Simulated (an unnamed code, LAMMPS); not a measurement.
# Glassy Ca3Al2Si3O12 (120 atoms): from LDA to hybrid functionals, part 4 of 4

What does exact exchange change in glassy Ca3Al2Si3O12 (120 atoms)?

unnamed code; Kohn-Sham DFT, PBE, PAW (set soft_2), plane waves.

The cell: 12 Al, 18 Ca, 72 O and 18 Si. The quench rate of 10 K/ps is many orders above laboratory rates. The starting topology of bonds comes from the classical model. Sampling is at Γ alone, for a cell whose shortest periodic width is 11 Å.

So far. Step 8 (Functional PBEsol): Forces differ from the reference by 42 meV/Å r.m.s., 3.3 % of their size; the pressure by -3.6 GPa and the gap by -0.098 eV. Step 9 (Functional B3LYP): Forces differ from the reference by 174 meV/Å r.m.s., 14 % of their size; the pressure by -2.4 GPa and the gap by +1.9 eV.

### Step 12. Structure statistics

These statistics describe the geometry on which the runs were made.

Density 2.97 g/cm³, 12.58 Å³ an atom.

g(r), total and by pair (bins of 0.2 Å):

```
r (Å)  total   O-O  O-Ca  O-Si  O-Al  Ca-Ca  Ca-Si
 1.50   0.93  0.00  0.00  5.15  0.00   0.00   0.00
 1.70   2.21  0.00  0.00  7.67  6.90   0.00   0.00
 1.90   0.45  0.00  0.00  0.00  3.72   0.00   0.00
 2.10   0.08  0.00  0.00  0.00  0.66   0.00   0.00
 2.30   0.71  0.00  3.89  0.00  0.13   0.00   0.00
 2.50   1.15  1.70  2.83  0.00  0.21   0.00   0.00
 2.70   1.42  3.26  1.02  0.00  0.18   0.00   0.26
 2.90   0.89  1.48  0.89  0.11  0.17   0.45   0.67
 3.10   0.94  1.08  0.44  0.19  0.28   2.34   2.28
 3.30   1.04  0.97  0.68  0.89  0.63   1.36   2.38
 3.50   1.02  0.83  0.45  1.31  1.07   3.01   2.59
 3.70   1.02  0.69  0.61  1.28  1.53   1.08   2.59
 3.90   0.95  0.56  0.88  1.56  1.36   0.96   1.36
 4.10   1.08  0.84  0.97  1.68  1.37   0.90   0.56
 4.30   1.15  0.72  1.41  1.61  2.10   0.39   0.50
 4.50   0.95  0.83  1.23  0.98  1.21   0.37   0.82
 4.70   1.02  1.16  1.54  0.61  0.80   0.82   0.34
 4.90   0.97  1.10  1.27  0.73  0.55   1.07   0.84
 5.10   1.04  1.46  0.94  0.75  0.85   0.29   0.28
 5.30   1.03  1.33  0.94  0.70  0.77   0.93   1.06
 5.50   1.00  1.07  0.81  1.06  0.87   0.98   1.35
```

Bonds by pair of elements; cutoffs follow the first minimum of g(r), held within bounds set by covalent radii, and pairs that aren't listed don't count as bonded:

```
pair A-B  cutoff (Å)  bonds  mean length (Å)  spread (Å)  shortest (Å)  B about A  A about B
    O-Ca        3.18    124             2.55       0.246          2.21       1.72       6.89
    O-Si        2.08     72             1.61       0.051          1.50          1          4
    O-Al        2.43     54             1.83       0.124          1.66       0.75        4.5
```

How many atoms have how many bonded neighbours:

```
element  mean  2   3   4  5  6  7  8  9  10
     Al   4.5  0   0   8  2  2  0  0  0   0
     Ca  6.89  0   0   0  2  8  3  1  3   1
      O  3.47  8  26  34  4  0  0  0  0   0
     Si     4  0   0  18  0  0  0  0  0   0
```

Oxygen atoms by the number of network formers (Si, P, Ge, B, Al, As, Ga) bound to them:

```
network formers bound to O  O atoms  per cent
                         0        1       1.4
                         1       22      30.6
                         2       44      61.1
                         3        4       5.6
                         4        1       1.4
```

Network units: each former by its oxygen neighbours and how many of them bridge to another former:

```
former  O neighbours  bridging O  atoms
    Si             4           1      1
    Si             4           2      2
    Si             4           3     13
    Si             4           4      2
    Al             4           2      1
    Al             4           4      7
    Al             5           5      2
    Al             6           6      2
```

Rings of the network by King's shortest-path rule, up to 12 atoms, one path for each pair of neighbours; H, halogens, alkali and alkaline-earth atoms are left out, and the last column divides by all other atoms, bonded or not:

```
ring size (atoms)  rings  per network atom
                4      5             0.049
                6     10             0.098
                8     14             0.137
               10      9             0.088
               12     13             0.127
```

First main peaks of g(r), for some of the pairs, lie near 2.7 Å (O-O), 2.4 Å (O-Ca), 1.6 Å (O-Si) and 1.8 Å (O-Al). With the cutoffs above, 67 % of Al atoms have 4, 44 % of Ca atoms have 6, 47 % of O atoms have 4 and all Si atoms have 4 bonded neighbours. 61 % of the oxygens bridge two formers (Si and Al) and 31 % are non-bridging; 6 % join three; 1 % join four; 1 % join none. The commonest Si unit has 4 oxygens, 3 of them shared with other formers (13 of 18 atoms). Rings of 8 atoms are the most common (27 % of those counted); sizes run from 4 to 12, where the search stops.

The surroundings of Ca19, which has 8 bonded neighbours where the commonest count for Ca is 6, nearest first, numbered as they follow in the input and with coordinates relative to it.

```
 atom      x      y      z  distance (Å)  bonds  Löwdin charge (e)     Fx     Fy  Fz (eV/Å)
 Ca19   0.00   0.00   0.00          0.00      8               1.80  -0.13  -0.15       0.30
  O53   0.61   1.43   1.74          2.34      3              -0.91   0.55  -0.57      -0.99
  O46  -1.29  -1.78  -0.99          2.41      4              -1.03  -0.44   1.03      -0.71
  O75  -1.60  -0.50   1.87          2.51      4              -1.04   1.14   0.26       0.79
  O35   0.41  -2.36   0.79          2.52      4              -0.90   0.87   0.53       1.69
 O102   1.81  -0.49  -1.71          2.53      3              -0.87  -0.95   0.02      -0.30
  O74  -2.31   1.08  -0.19          2.56      4              -0.85   1.36  -0.92       0.43
  O78  -0.26   0.92  -2.53          2.70      4              -0.87  -0.65   0.18       1.23
  O44   2.52  -0.68   1.03          2.81      4              -0.87   0.40  -0.85      -1.29
Si115  -0.32  -2.96  -0.49          3.02      4               1.65  -2.46  -0.33      -0.08
Si116  -2.84   0.09   1.02          3.02      4               1.57  -0.24  -1.54       0.51
 Al12   2.16   0.65   2.08          3.06      4               1.22  -1.03  -0.54       0.89
Si118   0.91  -0.20  -3.06          3.20      4               1.69   2.15   3.52       1.30
```

The column of bonds counts only the pairs O-Ca within 3.18 Å, O-Si within 2.08 Å, O-Al within 2.43 Å; other neighbours, such as metal atoms beside each other in a compound, aren't counted, and periodic images can show an atom twice.

### Step 13. What came out

```yaml
free_energy_per_atom: -763.4238 eV/atom
pressure: 5.924 GPa
r_m_s_force_component: 1.269 eV/Å
spacing_of_highest_filled_and_lowest_empty_level: 3.469 eV
wall_time_of_the_7_dft_runs: 2.5 min
```

What this shows: In order of size, the gap is 3.29 eV (LDA), 3.37 eV (PBEsol), 3.47 eV (PBE), 4.01 eV (r2SCAN), 5.05 eV (HSE06), 5.40 eV (B3LYP) and 5.80 eV (PBE0). Among the changes of functional, dispersion, potentials or spin set against this reference, functional PBE0 moves the forces most, by 176 meV/Å r.m.s. (14 %). The gap changes by +1.58 eV with HSE06.

Between filled and empty levels lie 3.47 eV (at Γ alone); a semilocal functional tends to put such gaps too low. In a disordered cell it changes from sample to sample, and tail or defect levels can set it. With the cutoffs above, 67 % of Al atoms have 4, 44 % of Ca atoms have 6, 47 % of O atoms have 4 and all Si atoms have 4 bonded neighbours. 61 % of the oxygens bridge two formers (Si and Al) and 31 % are non-bridging; 6 % join three; 1 % join four; 1 % join none.

What to keep in mind: The force components of 1.3 eV/Å r.m.s. hold both thermal displacement and the mismatch between the potential that made the cell and DFT. The pressure of 5.9 GPa is that of one thermal frame, in which the classical model's bond lengths enter as well as the volume, without the kinetic term.

Against the measurements quoted at the start:

```
             quantity  measured  this cell  difference  method of the measurement
nearest Ca–O distance     2.4 Å     2.38 Å      -0.8 %          X-ray diffraction
```

The cell differs from the measured distances by up to 0.8 %. Distances of this cell are positions of the first main peak of g(r), or bond means where the peak is narrow; means over all bonds within a cutoff lie farther out for broad shells. The network comes from the model that made the cell; DFT did not move the atoms, so distances and counts test that model.

Wall times in the study that this comes from, which may hold more runs than are used here (Ca3Al2Si3O12, 120 atoms), on shared hosts:

| program | run | level | k-mesh | cutoff | hardware | wall time |
| --- | --- | --- | --- | --- | --- | --- |
| unnamed code | SCF and DOS | PBE | 1×1×1 | 420 eV | 1 × NVIDIA H100 80GB HBM3 with 6 threads of AMD EPYC 7R13 (Zen 3) | 3.9 s |
| unnamed code | SCF and DOS | HSE06 | 1×1×1 | 420 eV | 1 × NVIDIA H100 80GB HBM3 with 6 threads of AMD EPYC 7R13 (Zen 3) | 47 s |
| unnamed code | SCF and DOS | r2SCAN | 1×1×1 | 500 eV | 1 × NVIDIA H100 80GB HBM3 with 6 threads of AMD EPYC 7R13 (Zen 3) | 4.7 s |
| unnamed code | SCF and DOS | LDA | 1×1×1 | 420 eV | 1 × NVIDIA H100 80GB HBM3 with 6 threads of AMD EPYC 7R13 (Zen 3) | 3 s |
| unnamed code | SCF and DOS | PBE0 | 1×1×1 | 420 eV | 1 × NVIDIA H100 80GB HBM3 with 6 threads of AMD EPYC 7R13 (Zen 3) | 46 s |
| unnamed code | SCF and DOS | PBEsol | 1×1×1 | 420 eV | 1 × NVIDIA H100 80GB HBM3 with 6 threads of AMD EPYC 7R13 (Zen 3) | 2.8 s |
| unnamed code | SCF and DOS | B3LYP | 1×1×1 | 420 eV | 1 × NVIDIA H100 80GB HBM3 with 6 threads of AMD EPYC 7R13 (Zen 3) | 43 s |

[Logs are printed without paths, hosts, clocks, repeated set-up lines and the standing remarks that a program may print on its own settings, such as how far it seeks lower states.]

[Hosts, paths, dates, database ids (printed as entryN), source tags and the programs' standing remarks are cut or masked in the printed files.]
